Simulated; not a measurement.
**OH on Cu(111): change of the work function**

Aim: the work function of Cu(111) at several coverages of OH (fcc site), and the dipole that each adsorbate carries.

Program: an electronic-structure code. Level of theory: plane-wave DFT, LDA, built-in PAW. Results are calculated unless marked as measured.

This is a report of a sequence of runs, with most program output left out.

### Step 1. The starting structure

The cell holds 4 atoms: 4 Cu. Cell: a = 2.553 Å, b = 2.553 Å, c = 24.253 Å, α = 90.0°, β = 90.0°, γ = 60.0°. Vacuum lies along c.

### Step 2. The clean slab

The bare slab comes first, as the zero from which every change is counted. The two lowest layers are held at bulk places and the upper ones relax. The dipole correction removes the false field that a one-sided slab makes across the periodic vacuum, so each face gets a flat vacuum level of its own.

Contents of input.yaml:

```yaml
crystal:
  lattice:
    - [2.5526554801, 0.0, 0.0]
    - [1.27632774, 2.2106644929, 0.0]
    - [0.0, 0.0, 24.2527034153]
  atoms:
    - { symbol: Cu, position: [0.0, 0.0, 0.3710926508] }
    - { symbol: Cu, position: [0.3333333333, 0.3333333333, 0.4570308836] }
    - { symbol: Cu, position: [0.6666666667, 0.6666666667, 0.5429691164] }
    - { symbol: Cu, position: [0.0, 0.0, 0.6289073492] }
kpoints:
  mp_grid: { grid: [13, 13, 1] }
hamiltonian:
  xc: lda
scf:
  occupations: { method: fermi_dirac, width: 0.1 }
  convergence: { dr2_threshold: 1.0e-08 }
efield:
  axis: 3
  dipole_correction: true
  ramp_position: 0.97
  ramp_width: 0.06
relax:
  f_tol: 0.02
  max_steps: 60
  constraints: [{ sites: [0, 1] }]
output:
  write_potential: true
  write_density: true
  volumetric_format: npy
```

On the command line:

```bash
> dft run input.yaml --threads 4 --pin off --max-ram 12288MiB --backend cpu --events-out ev --progress --plain --runs-dir out
```

It took 17 s on 4 threads of Arm Neoverse V1, shared host; peak memory 0.45 GiB; 67 s of CPU time.

The steps of the relaxation:

| step | energy less that of the first step (eV) | largest force component (eV/Å) |
| --- | --- | --- |
| 1 | 0.0000 | 0.5040 |
| 2 | -0.0384 | 0.3193 |
| 3 | -0.0573 | 0.0582 |
| 4 | -0.0577 | 0.0007 |

Forces are held to the 6 operations that the run works with; a distortion that breaks them can't arise in this run.

The atoms that moved most (Å):

| atom | dx | dy | dz | length |
| --- | --- | --- | --- | --- |
| Cu4 | 0.000 | 0.000 | -0.222 | 0.222 |
| Cu3 | 0.000 | 0.000 | -0.101 | 0.101 |

Final coordinates:

```cif
data_structure
_symmetry_space_group_name_H-M 'P 1'
_symmetry_Int_Tables_number 1
_cell_length_a 2.5527
_cell_length_b 2.5527
_cell_length_c 24.2527
_cell_angle_alpha 90.000
_cell_angle_beta 90.000
_cell_angle_gamma 60.000
_cell_volume 136.86
loop_
_atom_site_label
_atom_site_type_symbol
_atom_site_fract_x
_atom_site_fract_y
_atom_site_fract_z
_atom_site_occupancy
Cu1 Cu 0.00000 0.00000 0.37109 1
Cu2 Cu 0.33333 0.33333 0.45703 1
Cu3 Cu 0.66667 0.66667 0.53881 1
Cu4 Cu 0.00000 0.00000 0.61977 1
```

This step gave:

```yaml
energy_at_zero_smearing: -26221.4970 eV
work_function_upper_face: 5.118 eV
work_function_lower_face: 5.184 eV
dipole_along_the_normal: 0.002040 e·Å
step_between_the_vacuum_levels: -0.06543 eV
```

Running mean over 2.084 Å of the planar mean; the ramp of the sawtooth is left out. The electron's electrostatic potential energy less the Fermi level by z:

| z (Å) | electron's electrostatic potential energy less the Fermi level (eV) |
| --- | --- |
| 3.0 | 5.18 |
| 3.5 | 5.18 |
| 4.0 | 5.18 |
| 4.5 | 5.18 |
| 5.0 | 5.18 |
| 5.5 | 5.17 |
| 6.0 | 5.14 |
| 6.5 | 5.01 |
| 7.0 | 4.53 |
| 7.5 | 2.40 |
| 8.0 | -2.40 |
| 8.5 | -6.82 |
| 9.0 | -8.26 |
| 9.5 | -8.47 |
| 10.0 | -8.55 |
| 10.5 | -8.63 |
| 11.0 | -8.75 |
| 11.5 | -9.22 |
| 12.0 | -9.72 |
| 12.5 | -9.46 |
| 13.0 | -8.97 |
| 13.5 | -9.37 |
| 14.0 | -9.83 |
| 14.5 | -9.38 |
| 15.0 | -8.52 |
| 15.5 | -7.10 |
| 16.0 | -2.80 |
| 16.5 | 2.09 |
| 17.0 | 4.40 |
| 17.5 | 4.92 |
| 18.0 | 5.07 |
| 18.5 | 5.10 |
| 19.0 | 5.11 |
| 19.5 | 5.12 |
| 20.0 | 5.12 |
| 20.5 | 5.12 |
| 21.0 | 5.12 |

The relaxation took 4 steps and lowered the energy by 0.058 eV; the largest force on the free atoms ends at 7.3e-4 eV/Å.

The work function of the upper face is 5.12 eV.

### Step 3. Adsorbate added, k-mesh 7×7×1, coverage 0.25 ML

System of this step: OH/Cu(111). The cell holds 18 atoms: 16 Cu, 1 O and 1 H. Its edges and angles: a = 5.105 Å, b = 5.105 Å, c = 26.333 Å, α = 90.0°, β = 90.0°, γ = 60.0°. Vacuum lies along c.

The clean slab as it ended is repeated in the plane and the adsorbate is set on one face; the cell's size fixes the coverage, and the k-mesh shrinks with it to keep the sampling density about even. Adsorbate and upper layers relax, since the dipole depends on the height.

Contents of input.yaml:

```yaml
crystal:
  lattice:
    - [5.1053109602, 1.0e-10, 0.0]
    - [2.5526554801, 4.4213289858, 0.0]
    - [0.0, 0.0, 26.3334183241]
  atoms:
    - { symbol: Cu, position: [0.0, 0.0, 0.3417710488] }
    - { symbol: Cu, position: [0.1666666667, 0.1666666667, 0.4209189379] }
    - { symbol: Cu, position: [0.3333333333, 0.3333333333, 0.4962351572] }
    - { symbol: Cu, position: [0.0, 0.0, 0.5708014686] }
    - { symbol: Cu, position: [0.0, 0.5, 0.3417710488] }
    - { symbol: Cu, position: [0.1666666667, 0.6666666667, 0.4209189379] }
    - { symbol: Cu, position: [0.3333333333, 0.8333333333, 0.4962351572] }
    - { symbol: Cu, position: [0.0, 0.5, 0.5708014686] }
    - { symbol: Cu, position: [0.5, 0.0, 0.3417710488] }
    - { symbol: Cu, position: [0.6666666667, 0.1666666667, 0.4209189379] }
    - { symbol: Cu, position: [0.8333333333, 0.3333333333, 0.4962351572] }
    - { symbol: Cu, position: [0.5, 0.0, 0.5708014686] }
    - { symbol: Cu, position: [0.5, 0.5, 0.3417710488] }
    - { symbol: Cu, position: [0.6666666667, 0.6666666667, 0.4209189379] }
    - { symbol: Cu, position: [0.8333333333, 0.8333333333, 0.4962351572] }
    - { symbol: Cu, position: [0.5, 0.5, 0.5708014686] }
    - { symbol: O, position: [0.1666666667, 0.1666666667, 0.6210138814] }
    - { symbol: H, position: [0.1666666667, 0.1666666667, 0.6582289512] }
kpoints:
  mp_grid: { grid: [7, 7, 1] }
hamiltonian:
  xc: lda
scf:
  occupations: { method: fermi_dirac, width: 0.1 }
  convergence: { dr2_threshold: 1.0e-08 }
efield:
  axis: 3
  dipole_correction: true
  ramp_position: 0.97
  ramp_width: 0.06
relax:
  f_tol: 0.02
  max_steps: 60
  constraints: [{ sites: [0, 1, 4, 5, 8, 9, 12, 13] }]
output:
  bader: true
  dos: { projected: true, e_range: [-8, 4] }
  write_potential: true
  write_density: true
  volumetric_format: npy
  elf: true
```

Run time: 3.9 min. Hardware: 4 threads; peak memory 2.7 GiB; 15 min of CPU time.

This run has no spin polarisation although its electron count is odd.

Relaxation path:

| step | energy less that of the first step (eV) | largest force component (eV/Å) |
| --- | --- | --- |
| 1 | 0.0000 | 0.6254 |
| 2 | -0.0463 | 0.4464 |
| 3 | -0.0970 | 0.2641 |
| 4 | -0.0989 | 0.1136 |
| 5 | -0.0992 | 0.0037 |

The run keeps the 6 symmetry operations that it works with, so distortions that break them were not tested.

The atoms that moved most (Å):

| atom | dx | dy | dz | length |
| --- | --- | --- | --- | --- |
| Cu16 | 0.000 | 0.000 | -0.105 | 0.105 |
| Cu8 | 0.000 | 0.058 | 0.026 | 0.064 |
| Cu12 | 0.050 | -0.029 | 0.026 | 0.064 |
| Cu4 | -0.050 | -0.029 | 0.026 | 0.064 |
| H18 | 0.000 | 0.000 | -0.063 | 0.063 |
| O17 | 0.000 | 0.000 | -0.055 | 0.055 |
| Cu15 | 0.000 | 0.000 | 0.036 | 0.036 |
| Cu7 | 0.000 | 0.014 | -0.023 | 0.027 |

Final coordinates:

```
Cu O H
1.0
     5.10531    0.00000    0.00000
     2.55266    4.42133    0.00000
     0.00000    0.00000   26.33342
Cu O H
16 1 1
Direct
  0.00000 0.00000 0.34177
  0.16667 0.16667 0.42092
  0.33179 0.33179 0.49536
  0.99343 0.99343 0.57181
  0.00000 0.50000 0.34177
  0.16667 0.66667 0.42092
  0.33179 0.83642 0.49536
  0.99343 0.51315 0.57181
  0.50000 0.00000 0.34177
  0.66667 0.16667 0.42092
  0.83642 0.33179 0.49536
  0.51315 0.99343 0.57181
  0.50000 0.50000 0.34177
  0.66667 0.66667 0.42092
  0.83333 0.83333 0.49758
  0.50000 0.50000 0.56682
  0.16667 0.16667 0.61893
  0.16667 0.16667 0.65585
```

This step gave:

* energy at zero smearing: -105457.0007 eV
* work function, upper face: 3.301 eV
* work function, lower face: 5.165 eV
* dipole along the normal: 0.2326 e·Å
* step between the vacuum levels: -1.864 eV

Running mean over 2.084 Å of the planar mean; the ramp of the sawtooth is left out. The electron's electrostatic potential energy less the Fermi level by z:

z (Å), electron's electrostatic potential energy less the Fermi level (eV) and a bar from the least value:
```
      3.5       5.17 ##############################
      4.0       5.16 ##############################
      4.5       5.16 ##############################
      5.0       5.16 ##############################
      5.5       5.15 ##############################
      6.0       5.12 ##############################
      6.5       4.99 ##############################
      7.0       4.51 #############################
      7.5       2.38 ########################
      8.0      -2.42 ###############
      8.5      -6.84 ######
      9.0      -8.27 ###
      9.5      -8.47 ###
     10.0      -8.53 ###
     10.5      -8.58 ##
     11.0      -8.69 ##
     11.5      -9.19 #
     12.0      -9.71 
     12.5      -9.41 #
     13.0      -8.88 ##
     13.5      -9.32 #
     14.0      -9.81 
     14.5      -9.46 #
     15.0      -8.99 ##
     15.5      -8.26 ###
     16.0      -4.48 ###########
     16.5      -0.11 ###################
     17.0       1.95 ########################
     17.5       2.74 #########################
     18.0       3.05 ##########################
     18.5       3.20 ##########################
     19.0       3.28 ##########################
     19.5       3.30 ##########################
     20.0       3.30 ##########################
     20.5       3.30 ##########################
     21.0       3.30 ##########################
     21.5       3.30 ##########################
     22.0       3.30 ##########################
     22.5       3.30 ##########################
     23.0       3.30 ##########################
```

The density of states has structure finer than the step of the table below, so its rows give means over 0.25 eV, whole bins alone (the curve runs from -8 to 1.98 eV). Peaks (eV: height): -2.980: 110, -2.740: 129, -2.650: 145, -2.350: 87.8, -2.080: 93.9, -1.830: 95.0, -1.590: 96.3.

The density of states by energy, zero at the Fermi level; means over each step:

| energy (eV) | density of states (states/eV a cell) |
| --- | --- |
| -7.75 | 1.40 |
| -7.50 | 1.96 |
| -7.25 | 2.12 |
| -7.00 | 3.68 |
| -6.75 | 2.44 |
| -6.50 | 3.15 |
| -6.25 | 3.55 |
| -6.00 | 7.51 |
| -5.75 | 10.3 |
| -5.50 | 6.44 |
| -5.25 | 8.06 |
| -5.00 | 12.8 |
| -4.75 | 14.1 |
| -4.50 | 24.4 |
| -4.25 | 34.8 |
| -4.00 | 28.3 |
| -3.75 | 30.8 |
| -3.50 | 28.5 |
| -3.25 | 41.6 |
| -3.00 | 70.9 |
| -2.75 | 68.4 |
| -2.50 | 51.6 |
| -2.25 | 61.5 |
| -2.00 | 68.1 |
| -1.75 | 70.0 |
| -1.50 | 55.5 |
| -1.25 | 14.4 |
| -1.00 | 9.11 |
| -0.75 | 2.92 |
| -0.50 | 7.18 |
| -0.25 | 7.48 |
| 0.00 | 6.65 |
| 0.25 | 0.665 |
| 0.50 | 6.13 |
| 0.75 | 6.54 |
| 1.00 | 4.86 |
| 1.25 | 5.69 |
| 1.50 | 2.69 |
| 1.75 | 5.28 |

Projected DOS per atom over height of the atomic layer and energy from the Fermi level. Layers: Cu4 Cu4 Cu4 Cu4 O H from below.

Ten even steps from '_' (0.00 states/eV) to '@' (5.11 states/eV), each cell a mean:
```
____________
____________
____________
____________
____________
____________
____________
++==--==..__
@@##**##____
##++++##____
@@**++**____
==++**++____
--==----____
::====--____
..::--..____
__..::__..__
________..__
______..**__
____________
____________
____________
____________
```
Columns: height of the atomic layer (Å) from 9 to 17.3 (not evenly spaced); rows upwards: energy from the Fermi level (eV) from -7.96 to 1.95.

Electrostatic potential energy in the ca plane at fractional y = 0.167, with atoms of Cu and O and H within 0.2 Å of it. With pseudopotentials it is smooth inside the atoms' cores, unlike the true potential.

Ten even steps from '0' (-42 eV) to '9' (7 eV), each cell a mean:
```
99754689988998546887558999999999999999999999
99754799888998546887558999999999999999999999
99877898633688778998778999999999999999999999
99999997200279999999999999999999999999999999
99999996000179999999999999999999999999999999
99998997200389999999889999999999999999999999
99876898744788778998778999999999999999999999
99754689988998546887557999999999999999999999
99754799888998546887568999999999999999999999
99877898633688778998888768999999999999999999
99999997200279999999997203458999999999999999
99999996000179999999995000028999999999999999
99998997200389989999987213668999999999999999
99876898744788768998778888999999999999999999
```
Columns run along c (16.0 Å, from fractional 0.29 to 0.90 of the cell; values clipped at the 3rd and 97th percentile), rows up along a (5.1 Å). Atoms in or near the plane, at fractional coordinates: Cu at (0.42, 0.17), Cu at (0.42, 0.67), O at (0.62, 0.17), H at (0.66, 0.17).

Valence density in the ca plane at fractional y = 0.167, with atoms of Cu and O and H within 0.2 Å of it. It is the smooth field of the valence electrons, not physical close to the nuclei.

Ten steps, logarithmic in the rise over the least value, from '0' (0 e/Å³) to '9' (49 e/Å³), each cell a mean:
```
22100011001221111221000000000000000000000000
22100111001221111221000000000000000000000000
11101243111111001110000000000000000000000000
00002687310000000000000000000000000000000000
00012798410000000000000000000000000000000000
11002576310000000100000000000000000000000000
11101232101111001110000000000000000000000000
22100011001221112221000000000000000000000000
22100111001221111211100000000000000000000000
11101243111111001111221000000000000000000000
00002687310100000013443210000000000000000000
00012798410000000013554310000000000000000000
11002576310110000013443210000000000000000000
11101232111111001111221000000000000000000000
```
Columns run along c (16.0 Å, from fractional 0.33 to 0.94 of the cell), rows up along a (5.1 Å). Atoms in or near the plane, at fractional coordinates: Cu at (0.42, 0.17), Cu at (0.42, 0.67), O at (0.62, 0.17), H at (0.66, 0.17).

ELF in the ca plane at fractional y = 0.167, with atoms of Cu and O and H within 0.2 Å of it. It is the smooth field of the valence electrons, not physical close to the nuclei.

Ten even steps from '0' (0.00) to '9' (0.96), each cell a mean:
```
21122222221221211111232110000000000000000000
11122112221211211111110000000000000000000000
11221222122111221111110000000000000000000000
22221364222222222222210000000000000000000000
22221486222222222222210000000000000000000000
22221353222222222222210000000000000000000000
11121121121111221111100000000000000000000000
21122222221221211211111000000000000000000000
11122112221221211111343210000000000000000000
11221222122111221114776553100000000000000000
22221364222222221137768997300000000000000000
22221486223222221137548998410000000000000000
22221353222222221127778886300000000000000000
11121121121111221113776542100000000000000000
```
Columns run along c (16.0 Å, from fractional 0.33 to 0.94 of the cell), rows up along a (5.1 Å). Atoms in or near the plane, at fractional coordinates: Cu at (0.42, 0.17), Cu at (0.42, 0.67), O at (0.62, 0.17), H at (0.66, 0.17).

The relaxation took 5 steps and lowered the energy by 0.099 eV; the largest force on the free atoms ends at 0.0037 eV/Å.

By hand: a sheet of dipoles makes a step −p/(ε₀A) in the electron's potential. With e/ε₀ = 180.95 V·Å, p = 0.2326 e·Å and A = 22.57 Å², that is −180.95 × (0.2326) / 22.57 = -1.864 eV, and the two vacuum levels of the run differ by -1.864 eV.

The covered face has 3.30 eV, -1.82 eV against the clean one; the bare back face has moved by -0.02 eV, a measure of how thin the slab is.

### Step 4. Adsorbate added, k-mesh 7×7×1, coverage 0.5 ML

System of this step: OH/Cu(111). The cell holds 20 atoms: 16 Cu, 2 O and 2 H. Cell: a = 5.105 Å, b = 5.105 Å, c = 26.333 Å, α = 90.0°, β = 90.0°, γ = 60.0°. Vacuum lies along c.

Another coverage, to see how the dipoles act on each other as their distance changes.

input.yaml, as its differences from that of step 3:

```diff
@@ -23,3 +23,5 @@
     - { symbol: O, position: [0.1666666667, 0.1666666667, 0.6210138814] }
+    - { symbol: O, position: [0.6666666667, 0.1666666667, 0.6210138814] }
     - { symbol: H, position: [0.1666666667, 0.1666666667, 0.6582289512] }
+    - { symbol: H, position: [0.6666666667, 0.1666666667, 0.6582289512] }
 kpoints:
@@ -46,2 +48 @@
   volumetric_format: npy
-  elf: true
```

It took 6.5 min on 4 threads; peak memory 3.3 GiB; 26 min of CPU time.

This run has no spin polarisation, although Cu can carry a moment.

Step by step:

| step | energy less that of the first step (eV) | largest force component (eV/Å) |
| --- | --- | --- |
| 1 | 0.0000 | 0.7901 |
| 2 | -0.0722 | 0.6140 |
| 3 | -0.1776 | 0.2049 |
| 4 | -0.1851 | 0.0193 |

The run keeps the 4 symmetry operations that it works with, so distortions that break them were not tested.

The atoms that moved most (Å):

| atom | dx | dy | dz | length |
| --- | --- | --- | --- | --- |
| H20 | 0.000 | 0.178 | -0.075 | 0.193 |
| H19 | 0.000 | 0.178 | -0.075 | 0.193 |
| O18 | 0.000 | 0.149 | -0.066 | 0.163 |
| O17 | 0.000 | 0.149 | -0.066 | 0.163 |
| Cu4 | 0.000 | -0.079 | 0.057 | 0.098 |
| Cu12 | 0.000 | -0.079 | 0.057 | 0.098 |
| Cu8 | 0.000 | 0.058 | -0.055 | 0.080 |
| Cu16 | 0.000 | 0.058 | -0.055 | 0.080 |

Final coordinates:

```xyz
20
Lattice="5.1053 0.0000 0.0000 2.5527 4.4213 0.0000 0.0000 0.0000 26.3334" Properties=species:S:1:pos:R:3
Cu    0.0000    0.0000    9.0000
Cu    1.2763    0.7369   11.0842
Cu    2.5527    1.4692   13.0388
Cu    0.0000   -0.0792   15.0884
Cu    1.2763    2.2107    9.0000
Cu    2.5527    2.9476   11.0842
Cu    3.8290    3.7007   13.0821
Cu    1.2763    2.2685   14.9759
Cu    2.5527    0.0000    9.0000
Cu    3.8290    0.7369   11.0842
Cu    5.1053    1.4692   13.0388
Cu    2.5527   -0.0792   15.0884
Cu    3.8290    2.2107    9.0000
Cu    5.1053    2.9476   11.0842
Cu    6.3816    3.7007   13.0821
Cu    3.8290    2.2685   14.9759
O     1.2763    0.8859   16.2876
O     3.8290    0.8859   16.2876
H     1.2763    0.9149   17.2582
H     3.8290    0.9149   17.2582
```

This step gave:

| Item | Value |
| --- | --- |
| energy at zero smearing | -106027.2585 eV |
| work function, upper face | 2.744 eV |
| work function, lower face | 5.157 eV |
| dipole along the normal | 0.3009 e·Å |
| step between the vacuum levels | -2.412 eV |

The density of states has structure finer than the step of the table below, so its rows give means over 0.25 eV, whole bins alone (the curve runs from -8 to 1.98 eV). Peaks (eV: height): -3.010: 69.4, -2.920: 76.1, -2.620: 67.2, -2.320: 81.8, -1.800: 66.3, -1.710: 86.6, -1.590: 84.0.

Density of states against energy, zero at the Fermi level; means over each step:

| energy (eV) | density of states (states/eV a cell) |
| --- | --- |
| -7.75 | 1.35 |
| -7.50 | 1.33 |
| -7.25 | 1.78 |
| -7.00 | 3.33 |
| -6.75 | 4.01 |
| -6.50 | 5.02 |
| -6.25 | 5.40 |
| -6.00 | 6.05 |
| -5.75 | 5.59 |
| -5.50 | 9.18 |
| -5.25 | 11.8 |
| -5.00 | 13.6 |
| -4.75 | 16.4 |
| -4.50 | 18.3 |
| -4.25 | 36.6 |
| -4.00 | 25.1 |
| -3.75 | 39.7 |
| -3.50 | 33.5 |
| -3.25 | 39.1 |
| -3.00 | 59.8 |
| -2.75 | 46.4 |
| -2.50 | 51.9 |
| -2.25 | 51.2 |
| -2.00 | 55.6 |
| -1.75 | 64.5 |
| -1.50 | 55.5 |
| -1.25 | 19.1 |
| -1.00 | 12.1 |
| -0.75 | 7.72 |
| -0.50 | 5.41 |
| -0.25 | 10.2 |
| 0.00 | 3.80 |
| 0.25 | 4.91 |
| 0.50 | 1.92 |
| 0.75 | 5.89 |
| 1.00 | 7.23 |
| 1.25 | 4.30 |
| 1.50 | 4.28 |
| 1.75 | 4.62 |

Projected DOS per atom over height of the atomic layer and energy from the Fermi level. Layers: Cu4 Cu4 Cu4 Cu4 O2 H2 from below.

Ten even steps from '0' (0.00 states/eV) to '9' (5.04 states/eV), each cell a mean:
```
000000
000000
000000
000000
000000
000110
000210
544500
976600
755600
965500
455400
344410
145210
023100
011110
000120
000010
000010
000000
000000
000000
```
Columns: height of the atomic layer (Å) from 9 to 17.3 (not evenly spaced); rows upwards: energy from the Fermi level (eV) from -7.96 to 1.95.

The relaxation took 4 steps and lowered the energy by 0.19 eV; the largest force on the free atoms ends at 0.019 eV/Å.

The covered face has 2.74 eV, -2.37 eV against the clean one; the bare back face has moved by -0.03 eV, a measure of how thin the slab is.

(Continued in part 2 of 2.)

[Logs are printed without paths, hosts, clocks, repeated set-up lines and the standing remarks that a program may print on its own settings, such as how far it seeks lower states.]

[Hosts, paths, dates, database ids (printed as entryN), source tags and the programs' standing remarks are cut or masked in the printed files.]

[Maps of the electrostatic potential energy from the program leave out the sawtooth potential of an applied field or a dipole correction, so their vacuum need not be flat; planar profiles and work functions include it.]

[The density of states shown here was stored with 400 of the rows of the run's finer table, so its peaks can read low, often by over a quarter, or be missed, and its means over a window can be off by a tenth or more.]
